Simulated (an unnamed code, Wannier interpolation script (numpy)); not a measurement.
# 1T TiI2 monolayer: intrinsic Hall effects, part 2 of 2

Wanted: a Wannier model of 1T TiI2 monolayer with spin–orbit coupling, checked against the run, and its Hall response.

unnamed code; PBE, plane waves, spinors with spin–orbit coupling; Wannier interpolation.

So far. Step 4 (SCF on spinors): The run ends ferromagnetic, in the typed pattern. Step 5 (Topological invariants): The lowest 26 bands and the next ones touch, or come too close for this mesh to tell, so no index of the whole zone is read.

**7. Berry-phase sums**

Level of this step: Wannier interpolation of PBE plane-wave DFT on spinors with spin-orbit coupling, norm-conserving fully relativistic potentials; rigid bands, intrinsic parts; majority spin along the axis (Wannier interpolation script (numpy)).

Now the model is summed over the zone. Several meshes show the convergence; the finer ones use the symmetry of the state to skip equivalent points.

A script picks the subspace from the projections, lowers the spread by a short descent, and takes spin and orbital operators from the orthonormalised projections. Pairs of states closer than 0.02 eV are damped in the spin and orbital sums (the key broadening serves the optics alone). Meshes are rounded to multiples of the Wannier mesh, and the results are averaged over the point group, which imposes its zeros and equalities. The tops of the windows are set anew from the energies on the Wannier mesh. The cell holds 16.4 Å along the normal, vacuum included. Logs give S/cm of that cell; tables and results give the sheet's conductance, and components with a current or field along the normal have no meaning. The axis is that of the majority spin, which the programs print as a positive magnetization.

berry.in

```
seed = w
model = projections
fermi_energy = 0.77582
temperature = 100
threads = 4
electrons = 18
moments = 0.000 0.000 1.407  0.000 0.000 0.003  0.000 0.000 0.003
meshes = 48 48 1  100 100 1  148 148 1
reduce_mesh = true
outer_window = -13.89 10.73
frozen_window = -13.89 3.22
subspace_iterations = 15
spread_steps = 150
start = atomic
broadening = 0.05
plane = -0.5 -0.5 -0.0  1 0 0  0 1 0
plane_points = 61
node_window = 0.2
node_mesh = 14
tight_binding_limit = true
bands_file = bands.tsv
path = 0 0 0  0.5 0 -0  0.33333333 0.33333333 0  0 0 0
check_window = 1.5
```

Command:

```console
$ python berry.py berry.in
```

The program printed:

```text
Wannier interpolation of Berry-phase quantities

 bands 68, functions 28, k-points 16 (4 4 1), neighbours 8
 states in the outer window: 53 to 59; frozen: 25 to 27
 subspace: Omega_I = 41.4584 A^2 after 15 iterations; least singular value of the projections 4.20e-01; spread descent 150 steps; share on the trial orbitals 0.9802
 total spread 48.7529 A^2
   n      centre (A)                     spread (A^2)
   1   -0.0008    0.0000    8.2250     4.0801
   2   -0.0001    0.0003    8.2249     3.8514
   3   -0.0004    0.0000    8.2251     1.3057
   4    0.0000   -0.0001    8.2247     1.8047
   5    0.0001    0.0000    8.2250     1.3066
   6   -0.0001    0.0000    8.2250     1.5458
[...]
sums are averaged over 12 operations of the point group (6 with time reversal)
 Fermi level of the model for 18 electrons at 100 K: 0.7858 eV (+10 meV from the typed one)

 bands on the path within 1.5 eV of the Fermi level: miss against the run's own, r.m.s. 13.1 meV, largest 68 meV (569 levels)
 model ready after 3 s

 anomalous Hall conductivity at the Fermi level (S/cm)
   mesh            T = 0: yz          zx          xy    |  T: yz          zx          xy       seconds   points summed
   48   48    1          0.0         0.0       282.9  |         0.0         0.0       271.4       0.9      2304
  100  100    1          0.0         0.0       280.7  |         0.0         0.0       272.2       0.5      1040
  148  148    1          0.0         0.0       286.7  |         0.0         0.0       272.3       0.9      2128
 mesh 48 48 1: spin Hall z:xy x:yz y:zx    -122.1       1.1       9.1; orbital    -376.6     -71.7      88.3; Nernst   0.000   0.000  -0.669
 mesh 100 100 1: spin Hall z:xy x:yz y:zx    -123.1       1.1       9.2; orbital    -369.6     -71.7      82.9; Nernst   0.000   0.000  -0.596
 mesh 148 148 1: spin Hall z:xy x:yz y:zx    -123.1       1.1       9.1; orbital    -369.9     -71.7      83.2; Nernst   0.000   0.000  -0.628
 without the off-diagonal position elements, mesh 100 100 1, at T:         0.0         0.0       272.7
 largest part removed by the averaging on the shifted mesh 48 48 1 (noise of model and mesh): ahc 0, shc 1, ohc 10

 at the Fermi level, T = 100 K: states below 17.999, density of states 4.301 /eV a cell
 anomalous Nernst conductivity yz zx xy (A/(m K)):     0.000     0.000    -0.628
 plasma energies xx yy zz (eV):    0.956    0.956    0.000
 spin moment of the model (muB):    0.000    0.000    1.942
 orbital moment about the atoms (muB):   0.0000   0.0000  -0.0704
 spin Hall conductivity ((hbar/e) S/cm); rows current, columns field
   x         6.4        0.0        0.0
             0.0       -6.4        1.1
             0.0       -9.1        0.0
   y         0.0       -6.4       -1.1
            -6.4        0.0        0.0
             9.1        0.0        0.0
   z         0.0     -123.1        0.0
           123.1        0.0        0.0
             0.0        0.0        0.0
 orbital (atom-centred) Hall conductivity ((hbar/e) S/cm); rows current, columns field
   x      -206.3        0.0        0.0
             0.0      206.3      -71.7
             0.0      -83.2        0.0
   y         0.0      206.3       71.7
           206.3        0.0        0.0
            83.2        0.0        0.0
   z         0.0     -369.9        0.0
           369.9        0.0        0.0
             0.0        0.0        0.0
[...]
curvature map on 61 x 61 points: largest |Omega| x y z (A^2)        0.3        0.3      337.8

 touching points of neighbouring bands within 0.2 eV: 0 found (0 s; the search isn't exhaustive)
    k (fractional)              lower band  E-EF (eV)  Chern number

 done after 7 s
```

The job ended after 7.3 s (4 threads of Arm Neoverse V2, shared host; peak memory 0.13 GiB).

The model follows the run's bands within 1.5 eV of the Fermi energy to 13 meV r.m.s. and 68 meV at worst, inside the 50 and 400 meV that were set as limits.

Wannier model against the run's bands. Electronic bands along the path, in eV, zero at the Fermi level of the self-consistent run; # counts the bands kept:

```
          point    #11    #12    #13    #14    #15   #16   #17   #18
              Γ  -2.00  -1.99  -0.59  -0.59  -0.39  1.15  1.18  1.18
0.53 of the way  -2.85  -2.78  -0.81  -0.11   0.07  0.76  1.12  1.32
              M  -3.31  -3.26  -1.00   0.06   0.19  0.46  1.41  1.69
0.47 of the way  -3.56  -3.50  -0.62   0.04   0.11  0.90  1.24  1.62
              K  -3.68  -3.58  -0.20  -0.08  -0.02  1.32  1.36  1.49
0.53 of the way  -2.95  -2.89  -0.49  -0.34   0.11  1.12  1.20  1.22
              Γ  -2.00  -1.99  -0.59  -0.59  -0.39  1.15  1.18  1.18
```

The same for DFT:

```
point    #11    #12    #13    #14    #15   #16   #17   #18
    Γ  -2.00  -1.99  -0.59  -0.59  -0.39  1.15  1.18  1.18
    M  -3.31  -3.26  -1.00   0.06   0.19  0.46  1.41  1.69
    K  -3.68  -3.60  -0.20  -0.07  -0.01  1.30  1.33  1.46
    Γ  -2.00  -1.99  -0.59  -0.59  -0.39  1.15  1.18  1.18
```

On the meshes from coarse to fine the Hall conductance at 100 K reads 1.153, 1.156 and 1.156 e²/h. The last step changes it by under 1 %, so at the Fermi energy the sum has settled for this model.

On the meshes from coarse to fine the spin Hall component z:xy at 100 K reads -0.518, -0.523 and -0.523 (hbar/e) e²/h. The last step changes it by under 1 %, so at the Fermi energy the sum has settled for this model.

T = 100 K, mesh [148, 148, 1]. The anomalous Hall conductivity, xy by shift of the Fermi energy, zero at the neutral filling:

```
shift of the Fermi energy (eV)  anomalous Hall conductivity, xy (e²/h)
                         -1.50                                  -0.002
                         -1.35                                  -0.002
                         -1.20                                  -0.002
                         -1.05                                  -0.002
                         -0.95                                   0.002
                         -0.80                                   0.011
                         -0.65                                    0.02
                         -0.50                                  -0.158
                         -0.35                                   0.271
                         -0.20                                  -0.047
                         -0.05                                   0.318
                          0.00                                    1.16
                          0.05                                   0.951
                          0.20                                   0.003
                          0.35                                   0.002
                          0.50                                   0.001
                          0.65                                  -0.001
                          0.80                                  -0.003
                          0.95                                   0.006
                          1.05                                  -0.101
                          1.20                                  -0.877
                          1.35                                  -0.231
                          1.50                                  -0.187
```

T = 100 K, mesh [148, 148, 1]. The anomalous Nernst conductivity, xy by shift of the Fermi energy, zero at the neutral filling:

shift of the Fermi energy (eV), anomalous Nernst conductivity, xy (nA/K) and a bar from the least value:
```
    -1.50       0.00 ###################
    -1.40       0.00 ###################
    -1.30       0.00 ###################
    -1.20       0.00 ###################
    -1.10       0.00 ###################
    -1.00      -0.01 ###################
    -0.90      -0.01 ###################
    -0.80      -0.01 ###################
    -0.65       0.01 ###################
    -0.55       1.19 ##############################
    -0.45      -0.32 ################
    -0.35       0.10 ####################
    -0.25       0.24 #####################
    -0.15      -0.03 ###################
    -0.05      -1.16 #########
     0.00      -1.03 ##########
     0.05       1.23 ##############################
     0.15       0.38 #######################
     0.25       0.00 ###################
     0.35       0.00 ###################
     0.45       0.00 ###################
     0.55       0.00 ###################
     0.65       0.00 ###################
     0.80       0.00 ###################
     0.90      -0.01 ###################
     1.00      -0.05 ###################
     1.10       0.47 #######################
     1.20      -0.89 ###########
     1.30      -1.04 ##########
     1.40      -2.17 
     1.50       0.30 ######################
```

Bands and moments of 0 K. The anomalous Nernst conductivity, xy by T:

```
T (K)  anomalous Nernst conductivity, xy (nA/K)
   50                                    -0.623
  100                                     -1.03
  150                                     -1.23
  200                                     -1.29
  300                                     -1.22
  400                                     -1.06
  500                                    -0.897
```

T = 100 K, mesh [148, 148, 1]. Table of spin Hall conductivity, z:xy by shift of the Fermi energy, zero at the neutral filling:

```
shift of the Fermi energy (eV)  spin Hall conductivity, z:xy ((hbar/e) e²/h)
                         -1.50                                          0.01
                         -1.40                                          0.01
                         -1.30                                          0.01
                         -1.20                                          0.01
                         -1.10                                          0.01
                         -1.00                                          0.01
                         -0.90                                         0.007
                         -0.80                                         0.003
                         -0.65                                        -0.002
                         -0.55                                         0.185
                         -0.45                                        -0.087
                         -0.35                                        -0.126
                         -0.25                                        -0.048
                         -0.15                                         0.037
                         -0.05                                        -0.158
                          0.00                                        -0.523
                          0.05                                        -0.437
                          0.15                                        -0.037
                          0.25                                         0.003
                          0.35                                         0.003
                          0.45                                         0.003
                          0.55                                         0.002
                          0.65                                         0.001
                          0.80                                             0
                          0.90                                        -0.001
                          1.00                                         0.019
                          1.10                                         0.091
                          1.20                                        -0.025
                          1.30                                        -0.001
                          1.40                                        -0.215
                          1.50                                        -0.092
```

Sign(Ω) log10(1 + |Ω|/Å²), Ω along z of the filled states over k along [1.0, 0.0, 0.0] and k along [0.0, 1.0, 0.0].

Ten even steps from '0' (-1.74) to '9' (0.34), each cell a mean:
```
888766666656788888755565547888
888877777776788888875345427888
788877777777777888777014301577
567788877778888777654226871234
667789988888899987766555574555
677788999888899998777766420456
677778898888888998877776524446
677777888888888888887777657765
767777888888888888888877767877
887778888888777788888888778888
888788998888777778888999878888
888878899888877777888899987888
888877888888887777888888887788
788856778888888888888888877766
568745677778888888888888777765
542324667777888888888888777776
654003566777888888888998877776
655475455667788888888899877766
543288622456778888777888877766
776014410677888887777777778887
887734553478888887777777678888
888755666557888888666666558888
```
Columns: k along [1.0, 0.0, 0.0] from -0.5 to 0.5; rows upwards: k along [0.0, 1.0, 0.0] from -0.5 to 0.5.

**8. A second gauge**

The Hall conductivity doesn't hang on the choice of functions if both span the same states, so a second set is a check.

berry.in

```
seed = w
model = tb_file
fermi_energy = 0.77582
temperature = 100
threads = 4
electrons = 18
moments = 0.000 0.000 1.407  0.000 0.000 0.003  0.000 0.000 0.003
meshes = 48 48 1  100 100 1
all_quantities = false
reduce_mesh = true
bands_file = bands.tsv
path = 0 0 0  0.5 0 -0  0.33333333 0.33333333 0  0 0 0
check_window = 1.5
```

Command:

```console
$ python berry.py berry.in
```

The program printed:

```text
Wannier interpolation of Berry-phase quantities

 model read from w_tb: 28 functions, 31 lattice vectors, mesh 4 4 1
 total spread 48.1549 A^2
   n      centre (A)                     spread (A^2)
   1    0.0000    0.0000    8.2250     3.7021
   2    0.0000    0.0000    8.2250     3.8881
   3    0.0000    0.0000    8.2250     1.2868
   4    0.0000    0.0000    8.2250     1.7823
   5    0.0000    0.0000    8.2250     1.3111
   6    0.0000    0.0000    8.2250     1.5029
[...]
sums are averaged over 12 operations of the point group (6 with time reversal)
 Fermi level of the model for 18 electrons at 100 K: 0.7864 eV (+11 meV from the typed one)

 bands on the path within 1.5 eV of the Fermi level: miss against the run's own, r.m.s. 12.9 meV, largest 65 meV (568 levels)
 model ready after 0 s

 anomalous Hall conductivity at the Fermi level (S/cm)
   mesh            T = 0: yz          zx          xy    |  T: yz          zx          xy       seconds   points summed
   48   48    1          0.0         0.0       282.8  |         0.0         0.0       272.7       0.4      2304
  100  100    1          0.0         0.0       277.5  |         0.0         0.0       269.6       0.2      1040
 largest part removed by the averaging on the shifted mesh 48 48 1 (noise of model and mesh): ahc 0

 at the Fermi level, T = 100 K: states below 18.000, density of states 4.344 /eV a cell
 anomalous Nernst conductivity yz zx xy (A/(m K)):     0.000     0.000    -0.712

[...]
done after 1 s
```

Wall time 1.2 s (4 threads); peak memory 0.09 GiB; 3 s of CPU time.

Numbers from this step:

| Item | Value |
| --- | --- |
| miss along the path near the Fermi energy, r.m.s. | 0.01290 eV |
| total spread | 48.15 Å² |

On the same mesh the Hall value goes from 1.16 to 1.14 e²/h, a change of 0.96 %, so on this mesh it hardly hangs on this choice. The Nernst value goes from -0.98 to -1.2 nA/K.

**9. Size in conductance quanta**

The log gives 272.2 S/cm for a cell 16.45 Å high. A sheet's conductance is that value times the height: 272.2 S/cm × 16.45×10⁻⁸ cm = 4.479×10⁻⁵ S. One quantum is e²/h = 3.874×10⁻⁵ S, so the sheet carries 1.156 e²/h, whatever the vacuum.

**10. What came out**

- state: ferromagnetic
- anomalous Hall conductivity at 100 K, σ_xy: 1.156 e²/h
- anomalous Nernst conductivity at 100 K, α_xy: -1.03 nA/K
- spin Hall conductivity z:xy (spin:current,field) at 100 K: -0.523 (hbar/e) e²/h
- Wannier functions: 28, miss along the path 13 meV r.m.s. near the Fermi energy

What this shows: At 100 K the intrinsic Hall conductivity of the sheet is 1.16 e²/h. The spin Hall conductivity z:xy is -0.523 (hbar/e) e²/h. Two sets of Wannier functions give Hall values 0.96 % apart on the same mesh. A shift of the Fermi energy by ±0.1 eV moves the largest component between 0 and 1.16 e²/h, so doping, disorder or another functional can change it much. Leaving out the off-diagonal position elements (the tight-binding limit) moves the Hall vector by 0.17 %. The curvature is concentrated in small spots (up to 338 Å² on the map), which is why the sums need dense meshes. In the results only the spin Hall component with the spin along the moments is given; where spin–orbit splittings are small, it also hangs on the damping of close pairs (0.02 eV here). Only the intrinsic part is computed; wherever there are carriers, scattering adds side-jump and skew parts of either sign. The typed magnetic state was kept; it was not shown to be the lowest, and a real sample may order otherwise. Without a Hubbard U, semilocal functionals describe the d shells of such compounds poorly.

[Logs and program files are shortened in this print: banners, set-up blocks, solver, clock and traceback lines can be left out without a mark of their own.]

[Logs are printed without paths, hosts, clocks, repeated set-up lines and the standing remarks that a program may print on its own settings, such as how far it seeks lower states.]

[Hosts, paths, dates, database ids (printed as entryN), source tags and the programs' standing remarks are cut or masked in the printed files.]

[Where a cell is said to come from a database of computed structures, the database is the Materials Project.]

[Lattice constants of own cells that a recipe calls measured were typed without a cited source.]
